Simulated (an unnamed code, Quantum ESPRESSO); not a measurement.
# honeycomb BAs, 1 layer: capacitance across a vacuum gap, part 4 of 5

How does the Fermi level of honeycomb BAs, 1 layer move as charge is added against a counter-electrode?

Quantum ESPRESSO 7.5; plane-wave DFT, PBE, GBRV ultrasoft pseudopotentials; geometry by the unnamed code with PAW datasets.

So far. Step 8 (SCF with pw.x: charge 0.0597 e): The electrode's potential over the Fermi level goes from 8.113 to 11.306 eV, the far face's from 5.038 to 5.134 eV. Step 8 (SCF with pw.x: charge 0.0597 e): Gauss's law asks for a slope of 180.95 q/A = 1.089 eV/Å in the gap; the run gives 1.086.

## Step 10: SCF with pw.x: between two electrodes with a field of 0.004 Ry/bohr

bc2 puts electrodes at both ends of the cell; esm_efield times the cell length sets the bias between them, and the slab stays neutral.

Contents of bc2.in:

```
&control
  prefix = 'bc2'
  outdir = './out'
  pseudo_dir = './pseudo'
  calculation = 'scf'
  tprnfor = .true.
/
&system
  ibrav = 0
  nat = 2
  ntyp = 2
  ecutwfc = 40
  ecutrho = 200
  occupations = 'smearing'
  smearing = 'fd'
  degauss = 0.004
  assume_isolated = 'esm'
  esm_bc = 'bc2'
  esm_efield = 0.004
/
&electrons
  conv_thr = 1e-07
  mixing_beta = 0.4
  electron_maxstep = 120
  mixing_mode = 'local-TF'
/
ATOMIC_SPECIES
  As  74.9216  as_pbe_v1.uspp.F.UPF
  B   10.8100  b_pbe_v1.4.uspp.F.UPF
CELL_PARAMETERS angstrom
  3.38418254300209 -0.00000000000000 0.00000000000000
  -1.69209127150104 2.93078805328363 0.00000000000000
  0.00000000000000 0.00000000000000 16.00000000000000
ATOMIC_POSITIONS crystal
  As  0.666666666667 0.333333333333 -0.000000151164
  B   0.333333333333 0.666666666667 0.000000151164
K_POINTS automatic
  30 30 1 0 0 0
```

The run is started by

```console
$ OMP_NUM_THREADS=1 mpirun -n 4 pw.x -nk 4 -in bc2.in > bc2.out
```

Log:

```text
[banner, memory and clock lines left out]
Program PWSCF v.7.5 starts
[citation notice left out]

[...]
Message from routine setup:
[...]
bravais-lattice index     =            0
     lattice parameter (alat)  =       6.3952  a.u.
     unit-cell volume          =    1070.9144 (a.u.)^3
     number of atoms/cell      =            2
     number of atomic types    =            2
     number of electrons       =         8.00
     number of Kohn-Sham states=            8
     kinetic-energy cutoff     =      40.0000  Ry
     charge density cutoff     =     200.0000  Ry
     scf convergence threshold =      1.0E-07
     mixing beta               =       0.4000
     number of iterations used =            8  local-TF  mixing
     Exchange-correlation=  SLA  PW   PBX  PBC
                           (   1   4   3   4   0   0   0)

     Effective Screening Medium Method
     Boundary Conditions: Metal-Slab-Metal
     total charge in unit cell        =   0.0000
     field strength                   =   0.0040 Ry/a.u.
     grid points for fit at edges     =        4

[...]
PseudoPot. # 1 for As read from file:
     ./pseudo/as_pbe_v1.uspp.F.UPF
     Pseudo is Ultrasoft + core correction, Zval =  5.0
     Generated by new atomic code, or converted to UPF format
     Using radial grid of  875 points,  6 beta functions with:
                l(1) =   0
                l(2) =   0
                l(3) =   1
                l(4) =   1
                l(5) =   2
                l(6) =   2
     Q(r) pseudized with  8 coefficients,  rinner =    1.300   1.300   1.300
                                                       1.300   1.300

     PseudoPot. # 2 for B  read from file:
     ./pseudo/b_pbe_v1.4.uspp.F.UPF
     Pseudo is Ultrasoft + core correction, Zval =  3.0
     Generated by new atomic code, or converted to UPF format
     Using radial grid of  781 points,  4 beta functions with:
                l(1) =   0
                l(2) =   0
                l(3) =   1
                l(4) =   1
     Q(r) pseudized with  8 coefficients,  rinner =    1.100   1.100   1.100

     atomic species   valence    mass     pseudopotential
     As                5.00    74.92160     As( 1.00)
     B                 3.00    10.81000     B ( 1.00)

      6 Sym. Ops. (no inversion) found

[...]
number of k points=    91  Fermi-Dirac smearing, width (Ry)=  0.0040
[...]
Dense  grid:    51131 G-vectors     FFT dimensions: (  30,  30, 144)

     Smooth grid:    36547 G-vectors     FFT dimensions: (  25,  25, 125)

     Initial potential from superposition of free atoms

     starting charge       7.9995, renormalised to       8.0000

     negative rho (up, down):  7.048E-05 0.000E+00
     Starting wfcs are    8 randomized atomic wfcs

     Self-consistent Calculation

     iteration #  1     ecut=    40.00 Ry     beta= 0.40
     Davidson diagonalization with overlap
     ethr =  1.00E-02,  avg # of iterations =  6.2

     negative rho (up, down):  1.000E-05 0.000E+00

     total energy              =     -46.59728977 Ry
     estimated scf accuracy    <       0.12567958 Ry

     iteration #  2     ecut=    40.00 Ry     beta= 0.40
[...]
negative rho (up, down):  1.312E-07 0.000E+00

[...]
total energy              =     -46.59847839 Ry
     estimated scf accuracy    <       0.04139655 Ry

     iteration #  3     ecut=    40.00 Ry     beta= 0.40
[...]
c_bands:  1 eigenvalues not converged
     c_bands:  1 eigenvalues not converged
[...]
total energy              =     -46.60921904 Ry
     estimated scf accuracy    <       0.01171973 Ry

     iteration #  4     ecut=    40.00 Ry     beta= 0.40
[...]
c_bands:  1 eigenvalues not converged
     c_bands:  1 eigenvalues not converged
     c_bands:  1 eigenvalues not converged
     c_bands:  1 eigenvalues not converged
     c_bands:  1 eigenvalues not converged
     c_bands:  1 eigenvalues not converged
     c_bands:  1 eigenvalues not converged
     c_bands:  1 eigenvalues not converged
     c_bands:  1 eigenvalues not converged
     c_bands:  1 eigenvalues not converged
     c_bands:  2 eigenvalues not converged
     c_bands:  1 eigenvalues not converged
     c_bands:  2 eigenvalues not converged
     c_bands:  2 eigenvalues not converged
[...]
total energy              =     -46.60946006 Ry
     estimated scf accuracy    <       0.00758343 Ry

     iteration #  5     ecut=    40.00 Ry     beta= 0.40
[...]
c_bands:  1 eigenvalues not converged
     c_bands:  2 eigenvalues not converged
     c_bands:  1 eigenvalues not converged
     c_bands:  1 eigenvalues not converged
     c_bands:  1 eigenvalues not converged
[...]
total energy              =     -46.60975750 Ry
     estimated scf accuracy    <       0.00228506 Ry

     iteration #  6     ecut=    40.00 Ry     beta= 0.40
[...]
c_bands:  2 eigenvalues not converged
     c_bands:  2 eigenvalues not converged
     c_bands:  1 eigenvalues not converged
     c_bands:  2 eigenvalues not converged
     c_bands:  2 eigenvalues not converged
     c_bands:  2 eigenvalues not converged
     c_bands:  3 eigenvalues not converged
     c_bands:  4 eigenvalues not converged
     c_bands:  1 eigenvalues not converged
     c_bands:  1 eigenvalues not converged
[...]
total energy              =     -46.61008058 Ry
     estimated scf accuracy    <       0.00106462 Ry

[...]
iteration # 11     ecut=    40.00 Ry     beta= 0.40
[...]
c_bands:  1 eigenvalues not converged
     c_bands:  1 eigenvalues not converged
     c_bands:  1 eigenvalues not converged
     c_bands:  1 eigenvalues not converged
     c_bands:  1 eigenvalues not converged
     c_bands:  3 eigenvalues not converged
     c_bands:  1 eigenvalues not converged
     c_bands:  1 eigenvalues not converged
     c_bands:  1 eigenvalues not converged
     c_bands:  1 eigenvalues not converged
[...]
negative rho (up, down):  5.164E-04 0.000E+00

[...]
total energy              =     -46.61015533 Ry
     estimated scf accuracy    <       0.00001787 Ry

     iteration # 12     ecut=    40.00 Ry     beta= 0.40
[...]
c_bands:  1 eigenvalues not converged
     c_bands:  1 eigenvalues not converged
     c_bands:  1 eigenvalues not converged
     c_bands:  2 eigenvalues not converged
     c_bands:  1 eigenvalues not converged
[...]
negative rho (up, down):  1.916E-04 0.000E+00

[...]
total energy              =     -46.61013064 Ry
     estimated scf accuracy    <       0.00000183 Ry

     iteration # 13     ecut=    40.00 Ry     beta= 0.40
[...]
c_bands:  1 eigenvalues not converged
     c_bands:  2 eigenvalues not converged
     c_bands:  1 eigenvalues not converged
     c_bands:  1 eigenvalues not converged
     c_bands:  1 eigenvalues not converged
     c_bands:  1 eigenvalues not converged
     c_bands:  1 eigenvalues not converged
     c_bands:  1 eigenvalues not converged
     c_bands:  1 eigenvalues not converged
     c_bands:  1 eigenvalues not converged
     c_bands:  1 eigenvalues not converged
     c_bands:  1 eigenvalues not converged
     c_bands:  2 eigenvalues not converged
     c_bands:  1 eigenvalues not converged
     c_bands:  1 eigenvalues not converged
     c_bands:  1 eigenvalues not converged
     c_bands:  1 eigenvalues not converged
[...]
negative rho (up, down):  1.819E-04 0.000E+00

[...]
total energy              =     -46.61012638 Ry
     estimated scf accuracy    <       0.00000023 Ry

     iteration # 14     ecut=    40.00 Ry     beta= 0.40
[...]
c_bands:  1 eigenvalues not converged
     c_bands:  2 eigenvalues not converged
[...]
negative rho (up, down):  1.728E-04 0.000E+00

[...]
End of self-consistent calculation

          k = 0.0000 0.0000 0.0000 (  4573 PWs)   bands (ev):

   -17.9133  -8.0028  -5.6427  -5.6427  -0.5134  -0.2730   0.7238   0.7239

          k = 0.0000 0.0385 0.0000 (  4583 PWs)   bands (ev):

   -17.8979  -7.9854  -5.7539  -5.6782  -0.4912  -0.2262   0.7399   0.7938

[...]
the Fermi energy is    -3.7030 ev

!    total energy              =     -46.61012641 Ry
     estimated scf accuracy    <       0.00000008 Ry
     smearing contrib. (-TS)   =      -0.00000058 Ry
     internal energy E=F+TS    =     -46.61012584 Ry

     The total energy is F=E-TS. E is the sum of the following terms:
     one-electron contribution =    -309.04791204 Ry
     hartree contribution      =     155.39729082 Ry
     xc contribution           =     -34.47817706 Ry
     ewald contribution        =     141.51867244 Ry

     convergence has been achieved in  14 iterations

     negative rho (up, down):  1.728E-04 0.000E+00

     Forces acting on atoms (cartesian axes, Ry/au):

     atom    1 type  1   force =     0.00000000    0.00000000   -0.00024336
     atom    2 type  2   force =     0.00000000   -0.00000000    0.00020877

     Total force =     0.000321     Total SCF correction =     0.000368
     SCF correction compared to forces is large: reduce conv_thr to get better values

[...]
```

Numbers from this step:

```
Fermi energy                                                   : -3.703 eV
slope of the potential below                                   : -0.1243 eV/Å
vacuum line at the lower end of the cell, over the Fermi level : 5.349 eV
slope of the potential above                                   : -0.1243 eV/Å
vacuum line at the upper end of the cell, over the Fermi level : 3.703 eV
```

Electrostatic potential energy of an electron; zero at the Fermi level, which the smearing puts inside the gap. The potential energy, planar mean by z:

```
z (Å)  potential energy, planar mean (eV)
 -8.0                                5.35
 -7.5                                5.29
 -7.0                                5.22
 -6.5                                5.16
 -6.0                                5.10
 -5.5                                5.04
 -5.0                                4.98
 -4.5                                4.91
 -4.0                                4.85
 -3.5                                4.79
 -3.0                                4.72
 -2.5                                4.62
 -2.0                                4.40
 -1.5                                3.64
 -1.0                               0.714
 -0.5                              0.0118
  0.0                                20.7
  0.5                              3.3e-4
  1.0                               0.685
  1.5                                3.56
  2.0                                4.23
  2.5                                4.33
  3.0                                4.31
  3.5                                4.26
  4.0                                4.20
  4.5                                4.14
  5.0                                4.08
  5.5                                4.01
  6.0                                3.95
  6.5                                3.89
  7.0                                3.83
  7.5                                3.77
```

The set field of 0.103 V/Å over 16.0 Å is a bias of 1.65 V; the two ends of the cell differ by 1.65 eV. The slope in the vacuum is 0.124 eV/Å in size, more than the set field, because the slab carries little of the drop.

(Part 4 of 5 ends here.)

[Logs are printed without paths, hosts, clocks, repeated set-up lines and the standing remarks that a program may print on its own settings, such as how far it seeks lower states.]

[Hosts, paths, dates, database ids (printed as entryN), source tags and the programs' standing remarks are cut or masked in the printed files.]

[Maps of the electrostatic potential energy from the unnamed code leave out the sawtooth potential of an applied field or a dipole correction, so their vacuum need not be flat; planar profiles and work functions include it.]
